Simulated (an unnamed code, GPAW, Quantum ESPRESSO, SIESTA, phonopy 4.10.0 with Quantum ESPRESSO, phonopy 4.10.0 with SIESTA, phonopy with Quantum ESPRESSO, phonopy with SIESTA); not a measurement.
# KAg (Pm-3m): zone-centre modes from displaced atoms

Aim: the zone-centre modes of KAg (Pm-3m) from the forces on displaced atoms, in more than one program.

Main program and level: Quantum ESPRESSO 7.5; DFT LDA, scalar-relativistic, plane waves, JTH PAW pseudopotentials (first level).

Most raw output is cut from this account.

The structure was built from a prototype and need not be the compound's stable phase.

**1. Set-up**

It takes space group Pm-3m (No. 221, cubic). The conventional cell has a = 4.394 Å, b = 4.394 Å, c = 4.394 Å, α = 90.00°, β = 90.00°, γ = 90.00°. Nearest to Ag lie 8 K at 3.81 Å. Nearest to K lie 8 Ag at 3.81 Å. Farther neighbours are not listed.

**2. A probe with smearing**

A cheap run with smearing and empty bands tells whether the crystal has a gap, which sets the smearing width and the k meshes later on.

This step: DFT LDA, scalar-relativistic, plane waves, PAW; PAW set soft_1 (unnamed code).

File input.yaml:

```yaml
crystal:
  lattice:
    - [4.39398282, 0.0, 0.0]
    - [0.0, 4.39398282, 0.0]
    - [0.0, 0.0, 4.39398282]
  atoms:
    - { symbol: Ag, position: [0.0, 0.0, 0.0] }
    - { symbol: K, position: [0.5, 0.5, 0.5] }
kpoints:
  mp_grid: { grid: [4, 4, 4] }
hamiltonian:
  xc: lda
  pseudopotentials: { kind: paw, paw: { folder: soft_1 }, xc_functional: pbe }
scf:
  occupations: { method: gaussian, width: 0.1 }
output:
  forces: true
  stress: true
  eigenvalues: true
```

Command:

```
dft run input.yaml --threads 4 --pin off --max-ram 9216MiB --backend cpu --events-out ev --progress --plain --runs-dir out
```

It took 0.48 s on 4 threads of Arm Neoverse V1, shared host; peak memory 0.3 GiB.

Numbers from this step:

| Property | Result |
| --- | --- |
| pressure | -2.812 GPa |
| volume per atom | 42.42 Å³ |
| gap on the k-mesh | 0 eV |

No gap opens on this mesh, so smearing is kept; the start stands at -2.8 GPa.

**3. The level's own cell, Quantum ESPRESSO LDA**

A level has its own equilibrium cell, which is sought here; levels that aren't relaxed below take the first one's cell. Plane waves with JTH PAW potentials: the basis doesn't move with the atoms and converges with the cutoff.

This step: DFT LDA, scalar-relativistic, plane waves, JTH PAW pseudopotentials (Quantum ESPRESSO 7.5).

File relax.py:

```python
import os
import numpy as np
from ase.io import read, write
from ase.calculators.espresso import Espresso, EspressoProfile
from ase.constraints import FixSymmetry
from ase.optimize import BFGS
from ase.filters import FrechetCellFilter

def calculator(label):
    return Espresso(profile=EspressoProfile(command='mpirun -n 4 pw.x -nk 4', pseudo_dir=os.path.abspath('pseudo')), directory=label,
                    pseudopotentials={'Ag': 'Ag.upf', 'K': 'K.upf'}, kpts=(10, 10, 10),
                    input_data=dict(ecutwfc=54.0, ecutrho=270.0, occupations='smearing', smearing='fd', degauss=0.00735, conv_thr=1e-10,
                                    mixing_beta=0.7, electron_maxstep=200, tprnfor=True, tstress=True, disk_io='none'))

atoms = read('POSCAR')
atoms.set_constraint(FixSymmetry(atoms, symprec=1e-3))
atoms.calc = calculator('relax')
opt = BFGS(FrechetCellFilter(atoms), trajectory='relax.traj')
if not opt.run(fmax=0.002, steps=80):
    raise RuntimeError('relaxation not converged')
print('cell', atoms.cell.cellpar().round(4), 'volume per atom', round(atoms.get_volume() / len(atoms), 4))
```

File POSCAR:

```
Ag K 
 1.0000000000000000
     4.3939828199999997    0.0000000000000000    0.0000000000000000
     0.0000000000000000    4.3939828199999997    0.0000000000000000
     0.0000000000000000    0.0000000000000000    4.3939828199999997
 Ag  K  
   1   1
Direct
  0.0000000000000000  0.0000000000000000  0.0000000000000000
  0.5000000000000000  0.5000000000000000  0.5000000000000000
```

Command:

```
python relax.py
```

Hardware: 4 MPI ranks.

Relaxation path:

| step | energy less that of the first step (eV) | volume (Å³) |
| --- | --- | --- |
| 1 | 0.0000 | 84.84 |
| 2 | -0.0248 | 83.45 |
| 3 | -0.3411 | 61.82 |
| 4 | -0.3481 | 54.38 |
| 5 | -0.3582 | 57.70 |
| 6 | -0.3583 | 57.39 |

```
     cell as run  before  after   change
           a (Å)   4.394  3.857  -12.2 %
           b (Å)   4.394  3.857  -12.2 %
           c (Å)   4.394  3.857  -12.2 %
volume (Å³/atom)   42.42  28.69  -32.4 %
```

The relaxed structure:

```xyz
2
Lattice="3.8572 0.0000 0.0000 0.0000 3.8572 0.0000 0.0000 0.0000 3.8572" Properties=species:S:1:pos:R:3 pbc="T T T"
Ag    0.0000    0.0000    0.0000
K     1.9286    1.9286    1.9286
```

Worked out from the results:

| Item | Value |
| --- | --- |
| volume per atom | 28.69 Å³ |

The cutoff is raised for this step, since the stress converges more slowly than the forces and a low one would shrink the cell.

**4. Forces on displaced atoms, Quantum ESPRESSO LDA (own cell)**

At the zone centre all cells move alike, so single atoms of the unit cell are moved, by 0.02 Å along the few directions that symmetry leaves unlike.

File forces.py:

```python
import os
import numpy as np
from ase.io import read, write
from ase.calculators.espresso import Espresso, EspressoProfile
from glob import glob

def calculator(label):
    return Espresso(profile=EspressoProfile(command='mpirun -n 4 pw.x -nk 4', pseudo_dir=os.path.abspath('pseudo')), directory=label,
                    pseudopotentials={'Ag': 'Ag.upf', 'K': 'K.upf'}, kpts=(10, 10, 10),
                    input_data=dict(ecutwfc=40.0, ecutrho=200.0, occupations='smearing', smearing='fd', degauss=0.00735, conv_thr=1e-10,
                                    mixing_beta=0.7, electron_maxstep=200, tprnfor=True, tstress=False, disk_io='none'))

forces = []
for name in sorted(glob('POSCAR-*')):
    atoms = read(name, format='vasp')
    atoms.calc = calculator(name.replace('POSCAR', 'disp'))
    forces.append(atoms.get_forces())
    print(name, 'energy', round(atoms.get_potential_energy(), 6), 'eV  largest force', round(float(abs(forces[-1]).max()), 5), 'eV/A', flush=True)
np.save('forces.npy', np.array(forces))
```

File POSCAR:

```
Ag K 
 1.0000000000000000
     3.8572490000000017    0.0000000000000000    0.0000000000000000
     0.0000000000000000    3.8572490000000017    0.0000000000000000
     0.0000000000000000    0.0000000000000000    3.8572490000000017
 Ag  K  
   1   1
Direct
  0.0000000000000000  0.0000000000000000  0.0000000000000000
  0.5000000000000000  0.5000000000000000  0.5000000000000000
```

File displace.py:

```python
import phonopy
from phonopy.interface.calculator import read_crystal_structure, write_supercells_with_displacements

cell, info = read_crystal_structure('POSCAR', interface_mode='vasp')
ph = phonopy.Phonopy(cell, supercell_matrix=[1, 1, 1], primitive_matrix='P')
ph.generate_displacements(distance=0.02)
write_supercells_with_displacements('vasp', ph.supercell, ph.supercells_with_displacements)
ph.save('phonopy_disp.yaml')
print(len(ph.supercells_with_displacements), 'displaced supercells of', len(ph.supercell), 'atoms')
```

Command:

```
python displace.py
python forces.py
```

The largest force component is 0.029 eV/Å. The forces are taken at 40 Ry, well under the cutoff of the relaxation, so they carry a larger basis error.

**5. From forces to phonons, Quantum ESPRESSO LDA (own cell)**

Forces over shifts give the constants, symmetry fills in the rest, and the drift of the forces is removed so that the acoustic modes vanish at Γ.

File phonons.py:

```python
import numpy as np
import phonopy

ph = phonopy.load('phonopy_disp.yaml', produce_fc=False, is_nac=False)
f = np.load('forces.npy')
ph.forces = f - f.mean(axis=1, keepdims=True)
ph.produce_force_constants()
ph.symmetrize_force_constants()
ph.run_qpoints([[0, 0, 0]])
print('THz', np.round(ph.qpoints.frequencies[0], 3))
ph.set_irreps([0, 0, 0], degeneracy_tolerance=0.05)
ph.show_irreps()
```

Command:

```
python phonons.py
```

Worked out from the results:

| Item | Value |
| --- | --- |
| highest optical zone-centre mode (no LO-TO term) | 116.7 cm⁻¹ |
| lowest optical zone-centre mode | 116.7 cm⁻¹ |

No LO-TO term; unit eigenvectors of the mass-weighted matrix. Modes at Γ, with each element's share of the kinetic energy:

```csv
mode,frequency (cm⁻¹),symmetry,Ag %,K %
1,0.0,T1u,73,27
2,0.0,T1u,73,27
3,0.0,T1u,73,27
4,116.7,T1u,27,73
5,116.7,T1u,27,73
6,116.7,T1u,27,73
```

Displacements in mode 6 (116.7 cm⁻¹), the largest set to 1:
```
Ag1  0.00  0.00 -0.36
K2   0.00  0.00  1.00
```

The lowest optical mode at Γ lies at 117 cm⁻¹.

**6. Forces on displaced atoms, SIESTA LDA SZP**

Strictly confined atomic orbitals (SZP) keep the basis small; forces then carry an error of the basis and a ripple from the real-space grid.

This step: DFT LDA, numerical atomic orbitals (SZP), PseudoDojo norm-conserving pseudopotentials converted to PSML (SIESTA 5.4.2).

File forces.py:

```python
import os
import numpy as np
from ase.io import read, write
from ase.units import Rydberg
from ase.calculators.siesta import Siesta
from ase.calculators.siesta.parameters import Species
from glob import glob

def calculator(label):
    return Siesta(label='siesta', directory=label, command='mpirun -n 4 siesta < PREFIX.fdf > PREFIX.out', xc='PW92', basis_set='SZP',
                  energy_shift=0.01 * Rydberg, mesh_cutoff=800 * Rydberg, spin='non-polarized', pseudo_path=os.path.abspath('pseudo'), symlink_pseudos=True,
                  species=[Species(symbol=e, basis_set='SZP', pseudopotential=e + '.psml') for e in ['Ag', 'K']],
                  fdf_arguments={'kgrid.MonkhorstPack': ['12 0 0 0.0', '0 12 0 0.0', '0 0 12 0.0'], 'SCF.DM.Tolerance': 1e-6, 'MaxSCFIterations': 200, 'SCF.MustConverge': True,
                                 'ElectronicTemperature': '0.1 eV', 'SCF.Mixer.Weight': 0.2, 'SCF.Mixer.History': 8, 'Diag.ParallelOverK': True,
                                 'Grid.CellSampling': ['0.5 0.5 0.0', '0.5 0.0 0.5', '0.0 0.5 0.5']})

forces = []
for name in sorted(glob('POSCAR-*')):
    atoms = read(name, format='vasp')
    atoms.calc = calculator(name.replace('POSCAR', 'disp'))
    forces.append(atoms.get_forces())
    print(name, 'energy', round(atoms.get_potential_energy(), 6), 'eV  largest force', round(float(abs(forces[-1]).max()), 5), 'eV/A', flush=True)
np.save('forces.npy', np.array(forces))
```

POSCAR is that of step 4.

displace.py is that of step 4.

Command:

```
python displace.py
python forces.py
```

Hardware: 4 MPI ranks.

Worked out from the results:

```
net force left over, by displaced cell : 9.00e-5, 1.40e-4 eV/Å
```

The largest force component is 0.039 eV/Å.

**7. Force constants by phonopy, SIESTA LDA SZP**

phonons.py is that of step 5.

Command:

```
python phonons.py
```

Worked out from the results:

```yaml
highest_optical_zone_centre_mode_no_lo_to_term: 136.4 cm⁻¹
lowest_optical_zone_centre_mode: 136.4 cm⁻¹
```

No LO-TO term; unit eigenvectors of the mass-weighted matrix. Modes at Γ, with each element's share of the kinetic energy:

```
mode  frequency (cm⁻¹)  symmetry  Ag %  K %
   1               0.0       T1u    73   27
   2               0.0       T1u    73   27
   3               0.0       T1u    73   27
   4             136.4       T1u    27   73
   5             136.4       T1u    27   73
   6             136.4       T1u    27   73
```

The highest optical mode goes from 117 cm⁻¹ in the first level to 136 cm⁻¹ in the same cell.

**8. Side by side: Quantum ESPRESSO LDA JTH PAW 40 (own cell) and SIESTA LDA SZP**

Both runs label their modes, so like is set beside like.

Worked out from the results:

```yaml
root_mean_square_difference: 19.67 cm⁻¹
largest_difference: 19.67 cm⁻¹
```

Optical modes, paired by symmetry label. Frequencies side by side, by row:

```
q (reciprocal lattice)  mode  Quantum ESPRESSO LDA JTH PAW 40 (own cell) (cm⁻¹)  SIESTA LDA SZP (cm⁻¹)
                 0 0 0     4                                              116.7                  136.4
                 0 0 0     5                                              116.7                  136.4
                 0 0 0     6                                              116.7                  136.4
```

The largest difference on the solved modes is 19.7 cm⁻¹, 17 % of the first level's highest frequency, on a mode that goes from 117 to 136 cm⁻¹. With one functional a miss of this size is no scatter between programs: it points to the atomic-orbital basis or the pseudopotentials of the second run.

**9. Forces on displaced atoms, GPAW LDA dzp**

Atomic orbitals (dzp) on a grid make a smaller and less complete basis than plane waves.

This step: DFT LDA, scalar-relativistic, numerical atomic orbitals (dzp), GPAW PAW setups (GPAW 26.7.0).

File forces.py:

```python
import os
import numpy as np
from ase.io import read, write
from gpaw import GPAW, FermiDirac
from glob import glob
from ase.parallel import parprint, world

def calculator(label):
    return GPAW(mode='lcao', basis='dzp', h=0.14, xc='LDA', kpts={'size': (12, 12, 12), 'gamma': True},
                occupations=FermiDirac(0.1), convergence={'density': 1e-7}, maxiter=200, txt=label + '.txt')

forces = []
for name in sorted(glob('POSCAR-*')):
    atoms = read(name, format='vasp')
    atoms.calc = calculator(name.replace('POSCAR', 'disp'))
    forces.append(atoms.get_forces())
    parprint(name, 'energy', round(atoms.get_potential_energy(), 6), 'eV  largest force', round(float(abs(forces[-1]).max()), 5), 'eV/A', flush=True)
if world.rank == 0:
    np.save('forces.npy', np.array(forces))
```

POSCAR is that of step 6.

displace.py is that of step 6.

Command:

```
python displace.py
mpirun -n 4 gpaw python forces.py
```

The run was cut off at its time limit.

The time allotted to this level ran out, so this level gives no phonons.

**10. All levels side by side**

Results are set side by side.

Optical modes at the zone centre, no LO-TO term. Levels:

| level | volume (Å³/atom) | highest (cm⁻¹) | median (cm⁻¹) | lowest optical (cm⁻¹) | imaginary modes |
| --- | --- | --- | --- | --- | --- |
| Quantum ESPRESSO LDA JTH PAW 40 (own cell) | 28.7 | 116.7 | 116.7 | 116.7 | 0 |
| SIESTA LDA SZP | 28.7 | 136.4 | 136.4 | 136.4 | 0 |

The highest mode spans 116.7 to 136.4 cm⁻¹ over the rows.

**11. What came out**

```yaml
space_group_after_relaxation: Pm-3m
highest_and_lowest_optical_mode_quantum_espresso_lda_jth_paw_40_own_cell: 117 and 117 cm⁻¹
highest_and_lowest_optical_mode_siesta_lda_szp: 136 and 136 cm⁻¹
highest_optical_zone_centre_mode_no_lo_to_term_first_level: 116.7 cm⁻¹
```

**Reading.** With Quantum ESPRESSO LDA the optical modes of KAg at the zone centre lie at 117 cm⁻¹, so it is stable at Γ. In the first level's cell, SIESTA LDA SZP misses Quantum ESPRESSO LDA JTH PAW 40 by 17 % of its highest frequency (root mean square). The levels ran on unlike k meshes (10×10×10 and 12×12×12), which enters the differences in a metal. No phonons were obtained from GPAW LDA dzp. No row of the table has an imaginary mode at the zone centre; other wavevectors were not solved. These are harmonic frequencies at zero temperature: anharmonic shifts and linewidths and thermal expansion are left out. In a metal the frequencies hang on the k mesh and the smearing, most of all near Kohn anomalies. The unnamed code's run uses PAW files made for PBE under another functional. The structure is a hypothetical one, built on a prototype. The electrons are smeared by 0.1 eV in the forces, which acts like an electron temperature; in a metal or semimetal, modes can move by several per cent with it and with the k mesh.

[Host names and launcher messages were left out of these logs when they were recorded.]

[Logs are printed without paths, hosts, clocks, repeated set-up lines and the standing remarks that a program may print on its own settings, such as how far it seeks lower states.]

[Hosts, paths, dates, database ids (printed as entryN), source tags and the programs' standing remarks are cut or masked in the printed files.]
